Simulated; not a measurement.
## N on W(100): change of the work function

How does N on the hollow site change the work function of W(100) as the layer fills?

Main program and level: unnamed code; plane-wave DFT, PBE, built-in PAW.

This is a report of a sequence of runs, with most program output left out.

## Step 1: Set-up

The cell holds 5 atoms: 5 W. Its edges and angles: a = 3.160 Å, b = 3.160 Å, c = 24.320 Å, α = 90.0°, β = 90.0°, γ = 90.0°. Vacuum lies along c.

## Step 2: The clean slab

The bare slab comes first, as the zero from which every change is counted. The two lowest layers are held at bulk places and the upper ones relax. The dipole correction removes the false field that a one-sided slab makes across the periodic vacuum, so each face gets a flat vacuum level of its own.

input.yaml reads:

```yaml
crystal:
  lattice:
    - [3.16, 0.0, 0.0]
    - [0.0, 3.16, 0.0]
    - [0.0, 0.0, 24.32]
  atoms:
    - { symbol: W, position: [0.0, 0.0, 0.3700657895] }
    - { symbol: W, position: [0.5, 0.5, 0.4350328947] }
    - { symbol: W, position: [0.0, 0.0, 0.5] }
    - { symbol: W, position: [0.5, 0.5, 0.5649671053] }
    - { symbol: W, position: [0.0, 0.0, 0.6299342105] }
kpoints:
  mp_grid: { grid: [12, 12, 1] }
hamiltonian:
  xc: pbe
scf:
  occupations: { method: fermi_dirac, width: 0.1 }
  convergence: { dr2_threshold: 1.0e-08 }
efield:
  axis: 3
  dipole_correction: true
  ramp_position: 0.97
  ramp_width: 0.06
relax:
  f_tol: 0.02
  max_steps: 60
  constraints: [{ sites: [0, 1] }]
output:
  write_potential: true
  write_density: true
  volumetric_format: npy
```

The run is started by

```console
$ dft run input.yaml --threads 4 --pin off --max-ram 16384MiB --backend cpu --events-out ev --progress --plain --runs-dir out
```

It took 32 s on 4 threads of Arm Neoverse V1, shared host; peak memory 0.63 GiB; 2 min of CPU time.

Step by step:

```
step  energy less that of the first step (eV)  largest force component (eV/Å)
   1                                   0.0000                          1.5923
   2                                   0.2389                          2.9711
   3                                  -0.1112                          0.2016
   4                                  -0.1130                          0.0101
```

Relaxation step 2 was tried and not accepted.

Forces are held to the 8 operations that the run works with; a distortion that breaks them can't arise in this run.

The atoms that moved most (Å):

| atom | dx | dy | dz | length |
| --- | --- | --- | --- | --- |
| W5 | 0.000 | 0.000 | -0.086 | 0.086 |
| W4 | 0.000 | 0.000 | 0.064 | 0.064 |

Numbers from this step:

- energy at zero smearing: -51918.9390 eV
- work function, upper face: 4.140 eV
- work function, lower face: 4.251 eV
- dipole along the normal: 0.006111 e·Å
- step between the vacuum levels: -0.1107 eV

Running mean over 1.58 Å of the planar mean; the ramp of the sawtooth is left out. Electron's electrostatic potential energy less the Fermi level against z:

z (Å), electron's electrostatic potential energy less the Fermi level (eV) and a bar from the least value:
```
        3        4.3 ##############################
        4        4.3 ##############################
        5        4.2 ##############################
        6        4.2 ##############################
        7        3.4 #############################
        8       -2.6 ##################
        9      -11.3 ####
       10      -12.4 ##
       11      -12.6 #
       12      -12.6 #
       13      -12.0 ##
       14      -13.4 
       15      -13.0 #
       16       -5.2 ##############
       17        2.8 ###########################
       18        4.0 ##############################
       19        4.1 ##############################
       20        4.1 ##############################
       21        4.1 ##############################
```

The relaxation took 4 steps and lowered the energy by 0.11 eV; the largest force on the free atoms ends at 0.010 eV/Å.

The work function of the upper face is 4.14 eV.

## Step 3: Adsorbate added, k-mesh 4×4×1, coverage 0.111 ML

System of this step: W45N (N/W(100)). The cell holds 46 atoms: 45 W and 1 N. Cell: a = 9.480 Å, b = 9.480 Å, c = 25.110 Å, α = 90.0°, β = 90.0°, γ = 90.0°. Vacuum lies along c.

The clean slab as it ended is repeated in the plane and the adsorbate is set on one face; the cell's size fixes the coverage, and the k-mesh shrinks with it to keep the sampling density about even. Adsorbate and upper layers relax, since the dipole depends on the height.

input.yaml reads:

```yaml
crystal:
  lattice:
    - [9.48, 0.0, 0.0]
    - [0.0, 9.48, 0.0]
    - [0.0, 0.0, 25.1098318166]
  atoms:
    - { symbol: W, position: [0.0, 0.0, 0.3584253398] }
    - { symbol: W, position: [0.1666666667, 0.1666666667, 0.4213488993] }
    - { symbol: W, position: [0.0, 0.0, 0.4842393472] }
    - { symbol: W, position: [0.1666666667, 0.1666666667, 0.5497362957] }
    - { symbol: W, position: [0.0, 0.0, 0.6067028418] }
    - { symbol: W, position: [0.0, 0.3333333333, 0.3584253398] }
    - { symbol: W, position: [0.1666666667, 0.5, 0.4213488993] }
    - { symbol: W, position: [0.0, 0.3333333333, 0.4842393472] }
[... 33 atom lines left out ...]
    - { symbol: W, position: [0.8333333333, 0.8333333333, 0.4213488993] }
    - { symbol: W, position: [0.6666666667, 0.6666666667, 0.4842393472] }
    - { symbol: W, position: [0.8333333333, 0.8333333333, 0.5497362957] }
    - { symbol: W, position: [0.6666666667, 0.6666666667, 0.6067028418] }
    - { symbol: "N", position: [0.1666666667, 0.1666666667, 0.6415746602] }
kpoints:
  mp_grid: { grid: [4, 4, 1] }
hamiltonian:
  xc: pbe
scf:
  occupations: { method: fermi_dirac, width: 0.1 }
  convergence: { dr2_threshold: 1.0e-08 }
efield:
  axis: 3
  dipole_correction: true
  ramp_position: 0.97
  ramp_width: 0.06
relax:
  f_tol: 0.02
  max_steps: 60
  constraints:
    - { sites: [0, 1, 5, 6, 10, 11, 15, 16, 20, 21, 25, 26, 30, 31, 35, 36, 40, 41] }
output:
  write_potential: true
  write_density: true
  volumetric_format: npy
```

Run time: 37 min. Hardware: 4 threads; peak memory 12 GiB.

This run has no spin polarisation although its electron count is odd.

The steps of the relaxation:

```
step  energy less that of the first step (eV)  largest force component (eV/Å)
   1                                   0.0000                          2.4999
   2                                  -0.8542                          0.8947
   3                                  -0.9896                          0.8530
   4                                  -1.0744                          0.3191
   5                                  -1.1522                          0.2383
   6                                  -1.1807                          0.1728
   7                                  -1.1853                          0.0909
   8                                  -1.1855                          0.0145
```

The run keeps the 8 symmetry operations that it works with, so distortions that break them were not tested.

The atoms that moved most (Å):

```csv
atom,dx,dy,dz,length
N46,0.000,0.000,-0.259,0.259
W35,0.000,-0.243,0.038,0.246
W15,-0.243,0.000,0.038,0.246
W30,0.243,0.000,0.038,0.246
W40,0.000,0.243,0.038,0.246
W4,0.000,0.000,-0.147,0.147
W5,0.096,0.096,0.041,0.142
W20,-0.096,0.096,0.041,0.142
```

This step gave:

```
energy at zero smearing        : -467657.4254 eV
work function, upper face      : 4.128 eV
work function, lower face      : 4.243 eV
dipole along the normal        : 0.05695 e·Å
step between the vacuum levels : -0.1147 eV
```

Running mean over 1.58 Å of the planar mean; the ramp of the sawtooth is left out. Electron's electrostatic potential energy less the Fermi level against z:

```
z (Å)  electron's electrostatic potential energy less the Fermi level (eV)
  3.5                                                                 4.24
  4.0                                                                 4.24
  4.5                                                                 4.24
  5.0                                                                 4.23
  5.5                                                                 4.21
  6.0                                                                 4.15
  6.5                                                                 3.96
  7.0                                                                 3.40
  7.5                                                                 1.69
  8.0                                                                -2.57
  8.5                                                                -7.98
  9.0                                                                -11.3
  9.5                                                                -12.1
 10.0                                                                -12.4
 10.5                                                                -12.5
 11.0                                                                -12.6
 11.5                                                                -12.7
 12.0                                                                -12.6
 12.5                                                                -12.4
 13.0                                                                -12.2
 13.5                                                                -12.4
 14.0                                                                -13.0
 14.5                                                                -13.4
 15.0                                                                -13.0
 15.5                                                                -11.0
 16.0                                                                -6.23
 16.5                                                               -0.743
 17.0                                                                 2.56
 17.5                                                                 3.64
 18.0                                                                 3.97
 18.5                                                                 4.08
 19.0                                                                 4.11
 19.5                                                                 4.12
 20.0                                                                 4.13
 20.5                                                                 4.13
 21.0                                                                 4.13
 21.5                                                                 4.13
 22.0                                                                 4.13
```

The relaxation took 8 steps and lowered the energy by 1.2 eV; the largest force on the free atoms ends at 0.015 eV/Å.

The covered face has 4.13 eV, -0.01 eV against the clean one; the bare back face has moved by -0.01 eV, a measure of how thin the slab is.

## Step 4: Adsorbate added, k-mesh 6×6×1, coverage 0.25 ML

System of this step: W20N (N/W(100)). The cell holds 21 atoms: 20 W and 1 N. Its edges and angles: a = 6.320 Å, b = 6.320 Å, c = 25.110 Å, α = 90.0°, β = 90.0°, γ = 90.0°. Vacuum lies along c.

Another coverage, to see how the dipoles act on each other as their distance changes.

input.yaml reads:

```yaml
crystal:
  lattice:
    - [6.32, 0.0, 0.0]
    - [0.0, 6.32, 0.0]
    - [0.0, 0.0, 25.1098318166]
  atoms:
    - { symbol: W, position: [0.0, 0.0, 0.3584253398] }
    - { symbol: W, position: [0.25, 0.25, 0.4213488993] }
    - { symbol: W, position: [0.0, 0.0, 0.4842393472] }
    - { symbol: W, position: [0.25, 0.25, 0.5497362957] }
    - { symbol: W, position: [0.0, 0.0, 0.6067028418] }
    - { symbol: W, position: [0.0, 0.5, 0.3584253398] }
    - { symbol: W, position: [0.25, 0.75, 0.4213488993] }
    - { symbol: W, position: [0.0, 0.5, 0.4842393472] }
    - { symbol: W, position: [0.25, 0.75, 0.5497362957] }
    - { symbol: W, position: [0.0, 0.5, 0.6067028418] }
    - { symbol: W, position: [0.5, 0.0, 0.3584253398] }
    - { symbol: W, position: [0.75, 0.25, 0.4213488993] }
    - { symbol: W, position: [0.5, 0.0, 0.4842393472] }
    - { symbol: W, position: [0.75, 0.25, 0.5497362957] }
    - { symbol: W, position: [0.5, 0.0, 0.6067028418] }
    - { symbol: W, position: [0.5, 0.5, 0.3584253398] }
    - { symbol: W, position: [0.75, 0.75, 0.4213488993] }
    - { symbol: W, position: [0.5, 0.5, 0.4842393472] }
    - { symbol: W, position: [0.75, 0.75, 0.5497362957] }
    - { symbol: W, position: [0.5, 0.5, 0.6067028418] }
    - { symbol: "N", position: [0.25, 0.25, 0.6415746602] }
kpoints:
  mp_grid: { grid: [6, 6, 1] }
hamiltonian:
  xc: pbe
scf:
  occupations: { method: fermi_dirac, width: 0.1 }
  convergence: { dr2_threshold: 1.0e-08 }
efield:
  axis: 3
  dipole_correction: true
  ramp_position: 0.97
  ramp_width: 0.06
relax:
  f_tol: 0.02
  max_steps: 60
  constraints: [{ sites: [0, 1, 5, 6, 10, 11, 15, 16] }]
output:
  dos: { projected: true, e_range: [-8, 4] }
  write_potential: true
  write_density: true
  volumetric_format: npy
  elf: true
```

Elapsed: 6.8 min, on 4 threads; peak memory 4.1 GiB.

Relaxation path:

| step | energy less that of the first step (eV) | largest force component (eV/Å) |
| --- | --- | --- |
| 1 | 0.0000 | 2.5453 |
| 2 | -0.6830 | 0.9825 |
| 3 | -0.7905 | 0.3891 |
| 4 | -0.8074 | 0.0690 |
| 5 | -0.8084 | 0.0601 |
| 6 | -0.8087 | 0.0050 |

Forces are held to the 8 operations that the run works with; a distortion that breaks them can't arise in this run.

The atoms that moved most (Å):

| atom | dx | dy | dz | length |
| --- | --- | --- | --- | --- |
| N21 | 0.000 | 0.000 | -0.279 | 0.279 |
| W4 | 0.000 | 0.000 | -0.149 | 0.149 |
| W20 | -0.076 | -0.076 | 0.048 | 0.118 |
| W10 | 0.076 | -0.076 | 0.048 | 0.118 |
| W15 | -0.076 | 0.076 | 0.048 | 0.118 |
| W5 | 0.076 | 0.076 | 0.048 | 0.118 |
| W19 | 0.000 | 0.000 | 0.034 | 0.034 |
| W3 | -0.019 | -0.019 | 0.006 | 0.027 |

The relaxed structure:

```xyz
21
Lattice="6.3200 0.0000 0.0000 0.0000 6.3200 0.0000 0.0000 0.0000 25.1098" Properties=species:S:1:pos:R:3
W     0.0000    0.0000    9.0000
W     1.5800    1.5800   10.5800
W    -0.0188   -0.0188   12.1655
W     1.5800    1.5800   13.6548
W     0.0765    0.0765   15.2820
W     0.0000    3.1600    9.0000
W     1.5800    4.7400   10.5800
W    -0.0188    3.1788   12.1655
W     1.5800    4.7400   13.8204
W     0.0765    3.0835   15.2820
W     3.1600    0.0000    9.0000
W     4.7400    1.5800   10.5800
W     3.1788   -0.0188   12.1655
W     4.7400    1.5800   13.8204
W     3.0835    0.0765   15.2820
W     3.1600    3.1600    9.0000
W     4.7400    4.7400   10.5800
W     3.1788    3.1788   12.1655
W     4.7400    4.7400   13.8378
W     3.0835    3.0835   15.2820
N     1.5800    1.5800   15.8307
```

This step gave:

| Property | Result |
| --- | --- |
| energy at zero smearing | -208062.4258 eV |
| work function, upper face | 4.050 eV |
| work function, lower face | 4.249 eV |
| dipole along the normal | 0.04400 e·Å |
| step between the vacuum levels | -0.1993 eV |

The density of states has structure finer than the step of the table below, so its rows give means over 0.25 eV, whole bins alone (the curve runs from -8 to 1.98 eV). Peaks (eV: height): -3.220: 35.4, -3.130: 42.8, -2.980: 33.3, 0.870: 34.6, 1.500: 38.4, 1.770: 34.4, 1.950: 43.4.

Table of density of states by energy, zero at the Fermi level; means over each step:

```csv
energy (eV),density of states (states/eV a cell)
-7.75,1.44
-7.50,1.42
-7.25,1.70
-7.00,2.87
-6.75,6.88
-6.50,9.30
-6.25,10.9
-6.00,5.27
-5.75,13.5
-5.50,10.4
-5.25,13.2
-5.00,12.3
-4.75,11.9
-4.50,13.1
-4.25,20.7
-4.00,23.3
-3.75,11.8
-3.50,24.2
-3.25,22.5
-3.00,27.9
-2.75,23.5
-2.50,28.1
-2.25,24.1
-2.00,21.8
-1.75,27.9
-1.50,20.1
-1.25,16.7
-1.00,12.9
-0.75,18.2
-0.50,23.2
-0.25,16.0
0.00,21.0
0.25,19.3
0.50,16.0
0.75,16.6
1.00,21.5
1.25,27.9
1.50,26.0
1.75,26.2
```

Projected DOS per atom over height of the atomic layer and energy from the Fermi level. Layers: W4 W4 W4 W4 W4 N from below.

Values in states/eV, 22 rows by 6 columns, each cell a mean:
```
1.56 1.28 1.14 1.28 1.34 0.25
1.73 0.97 1.18 0.94 1.55 0.22
1.24 0.57 0.86 0.54 1.29 0.18
1.44 0.47 0.71 0.37 1.00 0.18
1.95 0.38 0.52 0.30 1.31 0.12
2.10 0.64 0.38 0.60 1.34 0.19
0.93 0.52 0.32 0.52 1.06 0.14
1.11 0.81 0.83 0.81 1.03 0.19
1.32 1.05 1.27 1.06 1.27 0.29
1.45 1.26 1.30 1.07 1.10 0.25
1.19 1.52 1.24 1.36 0.92 0.27
0.54 1.14 1.08 1.59 1.34 0.60
0.56 1.03 0.89 1.11 0.75 0.55
1.24 1.50 1.07 0.92 0.61 0.38
0.43 0.65 0.91 0.64 0.36 0.51
0.27 0.73 1.05 0.75 0.30 0.41
0.24 0.66 0.87 0.67 0.34 0.88
0.18 0.40 0.47 0.47 0.30 1.04
0.11 0.21 0.22 0.43 0.57 2.59
0.10 0.20 0.18 0.27 0.28 0.80
0.02 0.08 0.12 0.10 0.05 0.10
0.02 0.08 0.12 0.09 0.03 0.04
```
Columns: height of the atomic layer (Å) from 9 to 15.8 (not evenly spaced); rows upwards: energy from the Fermi level (eV) from -7.96 to 1.95.

Valence density in the ca plane at fractional y = 0.250, with atoms of W and N within 0.2 Å of it. It is the smooth field of the valence electrons, not physical close to the nuclei.

Ten even steps from '0' (0.0 e/Å³) to '9' (5.0 e/Å³), each cell a mean:
```
00000000000000000000000000000000000000000000
00000001111000001111000000000000000000000000
00000014774100014773100000000000000000000000
00000017997100028996100000000000000000000000
00000017997100028996100000000000000000000000
00000013774100014763100000000000000000000000
00000001111000001111000000000000000000000000
00000000000000000000000000000000000000000000
00000000000000000000000000000000000000000000
00000000000000000000000000000000000000000000
00000002442000013431011210000000000000000000
00000016996100038982124530000000000000000000
00000017997200159893125741000000000000000000
00000015996100038982124530000000000000000000
00000002342000013431011210000000000000000000
00000000000000000000000000000000000000000000
00000000000000000000000000000000000000000000
```
Columns run along c (16.0 Å, from fractional 0.30 to 0.94 of the cell), rows up along a (6.3 Å). Atoms in or near the plane, at fractional coordinates: W at (0.42, 0.25), W at (0.54, 0.25), W at (0.42, 0.75), W at (0.55, 0.75), N at (0.63, 0.25).

ELF in the ca plane at fractional y = 0.250, with atoms of W and N within 0.2 Å of it. It is the smooth field of the valence electrons, not physical close to the nuclei.

Ten even steps from '0' (0.00) to '9' (0.80), each cell a mean:
```
44455554224555553235665443210000000000000000
34455543333455533333566543211000000000000000
33455436776345337775345543211000000000000000
23344237447324247347224433211000000000000000
23344237447324247357234433211000000000000000
33455436776345337775345543211000000000000000
34455543333455533333566543211000000000000000
44455554224555553235665443210000000000000000
44555555445655554445543432100000000000000000
34455553223456542223334554210000000000000000
33455534664356435653368997410000000000000000
23445337667334267584388799620000000000000000
23444237327324265165385289730000000000000000
23445337667334267684388799620000000000000000
33455534554356435653358997410000000000000000
34455553223456542223334554200000000000000000
44555555445655554445544432100000000000000000
```
Columns run along c (16.0 Å, from fractional 0.30 to 0.94 of the cell), rows up along a (6.3 Å). Atoms in or near the plane, at fractional coordinates: W at (0.42, 0.25), W at (0.54, 0.25), W at (0.42, 0.75), W at (0.55, 0.75), N at (0.63, 0.25).

Electrostatic potential energy in the ca plane at fractional y = 0.250, with atoms of W and N within 0.2 Å of it. With pseudopotentials it is smooth inside the atoms' cores, unlike the true potential.

Values in eV, 9 rows by 16 columns, each cell a mean:
```
  8   6   1  -5   4   3  -6   3   6   8   8   9   9   9   9   9
  9   7 -21 -45  -2 -10 -48  -9   8   9   9   9   9   9   9   9
  9   7 -25 -51  -3 -14 -54 -12   8   9   9   9   9   9   9   9
  8   6  -2 -12   4   1 -13   1   7   8   9   9   9   9   9   9
  7   5   5   3   5   5   3   4   5   8   8   9   9   9   9   9
  8   7  -8 -25   2  -7 -25  -1  -5   7   9   9   9   9   9   9
  9   7 -28 -54  -5 -25 -55 -14 -48   3   9   9   9   9   9   9
  8   7 -13 -35   0 -12 -36  -3 -14   7   9   9   9   9   9   9
  7   5   4   1   5   4   1   3   5   8   8   9   9   9   9   9
```
Columns run along c (16.0 Å, from fractional 0.30 to 0.94 of the cell; values clipped at the 3rd and 97th percentile), rows up along a (6.3 Å). Atoms in or near the plane, at fractional coordinates: W at (0.42, 0.25), W at (0.54, 0.25), W at (0.42, 0.75), W at (0.55, 0.75), N at (0.63, 0.25).

The relaxation took 6 steps and lowered the energy by 0.81 eV; the largest force on the free atoms ends at 0.0050 eV/Å.

By hand: a sheet of dipoles makes a step −p/(ε₀A) in the electron's potential. With e/ε₀ = 180.95 V·Å, p = 0.04400 e·Å and A = 39.94 Å², that is −180.95 × (0.04400) / 39.94 = -0.199 eV, and the two vacuum levels of the run differ by -0.199 eV.

The covered face has 4.05 eV, -0.09 eV against the clean one; the bare back face has moved by -0.00 eV, a measure of how thin the slab is.

(Part 1 of 2 ends here.)

[Logs are printed without paths, hosts, clocks, repeated set-up lines and the standing remarks that a program may print on its own settings, such as how far it seeks lower states.]

[Hosts, paths, dates, database ids (printed as entryN), source tags and the programs' standing remarks are cut or masked in the printed files.]

[Maps of the electrostatic potential energy from the program leave out the sawtooth potential of an applied field or a dipole correction, so their vacuum need not be flat; planar profiles and work functions include it.]

[The density of states shown here was stored with 400 of the rows of the run's finer table, so its peaks can read low, often by over a quarter, or be missed, and its means over a window can be off by a tenth or more.]
